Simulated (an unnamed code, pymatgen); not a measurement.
# From a powder pattern to the unit cell

A single-phase powder gives the lines below with neutrons of λ = 1.494 Å. Its formula is Bi3Pt4.

Simulated with pymatgen: kinematic powder neutron diffraction, constant wavelength, bound coherent scattering lengths of natural elements, Lorentz factor 1/(sin² θ cos θ), nuclear scattering alone; no thermal factor. In this Laue class inequivalent planes fall at the same angle; a line is named by one strong member, which may differ between radiations. Listed are lines of intensity 0.5 or more between 0° and 70°.

```csv
2θ (°),d (Å),I
7.761,11.0376,1.7
26.610,3.2459,0.5
30.629,2.8283,100.0
36.043,2.4146,2.0
38.075,2.2901,2.6
42.409,2.0652,0.7
43.023,2.0372,55.7
44.695,1.9646,45.1
47.916,1.8396,1.7
49.474,1.7851,0.6
49.561,1.7822,0.6
51.961,1.7052,2.3
53.732,1.6530,36.9
56.555,1.5768,8.4
57.340,1.5570,0.9
58.783,1.5221,1.2
59.786,1.4988,0.9
63.772,1.4142,25.5
65.561,1.3797,0.8
66.341,1.3653,6.1
68.166,1.3330,0.6
69.679,1.3076,1.5
```

**Task.** Index the lines, give the cell and say what the absences tell of the space group.

A cell with hexagonal axes accounts for every line: 1/d² = 4(h² + hk + k²)/(3a²) + l²/c². Least squares over the listed lines gives 4/(3a²) = 0.080322 and 1/c² = 0.000912 Å⁻².

```
2θ (°)  1/d² obs     hkl  1/d² calc
 7.761   0.00821     003    0.00821
26.610   0.09491     104    0.09491
30.629   0.12501     107    0.12501
36.043   0.17152  1 0 10    0.17152
38.075   0.19067  0 1 11    0.19068
42.409   0.23445  1 0 13    0.23445
43.023   0.24096     110    0.24096
44.695   0.25908  0 1 14    0.25908
47.916   0.29550  0 0 18    0.29550
49.474   0.31380  1 0 16    0.31380
49.561   0.31484     119    0.31484
51.961   0.34390  0 1 17    0.34390
53.732   0.36598     027    0.36598
56.555   0.40220  0 0 21    0.40220
57.340   0.41249  0 2 10    0.41249
58.783   0.43164  2 0 11    0.43164
59.786   0.44513  0 1 20    0.44513
63.772   0.50004  2 0 14    0.50004
65.561   0.52533  0 0 24    0.52533
66.341   0.53647  1 1 18    0.53646
68.166   0.56279  0 1 23    0.56278
69.679   0.58487  2 0 17    0.58486
```

Cell: a = 4.0743 Å, c = 33.1128 Å; volume 476.0 Å³.

All indices obey -h+k+l=3n, so the lattice is rhombohedrally centred (R). The space group sets no further condition on zones or rows. Absences alone leave R3, R-3, R32, R3m and R-3m; intensities must choose among them.

In the model, 3 formula units of Bi3Pt4 fill the cell, 22.7 Å³ a site, density 14.73 g/cm³.

The structure behind the pattern is Bi₃Pt₄ in R-3m (no. 166):

| site | atom | x | y | z |
| --- | --- | --- | --- | --- |
| 6c | Bi | 2/3 | 1/3 | 0.7675 |
| 3a | Bi | 0 | 0 | 0 |
| 6c | Pt | 1/3 | 2/3 | 0.9500 |
| 6c | Pt | 1/3 | 2/3 | 0.8148 |

The structure is made up (other elements in a known structure type) and was relaxed with DFT (PBE) in that symmetry; it need not be stable.

Wall times of the underlying runs (Bi3Pt4), all on 4 threads of AMD EPYC 7B13 (Zen 3), shared host:

| program | run | level | atoms | k-mesh | cutoff | wall time |
| --- | --- | --- | --- | --- | --- | --- |
| pymatgen | neutron powder pattern | – | – | – | – | 1.4 s |
| unnamed code | cell relaxation | PBE | 7 | 8×8×8 | 420 eV | 47 s |

[Logs are printed without paths, hosts, clocks, repeated set-up lines and the standing remarks that a program may print on its own settings, such as how far it seeks lower states.]

[A formula made up here can match a known compound.]
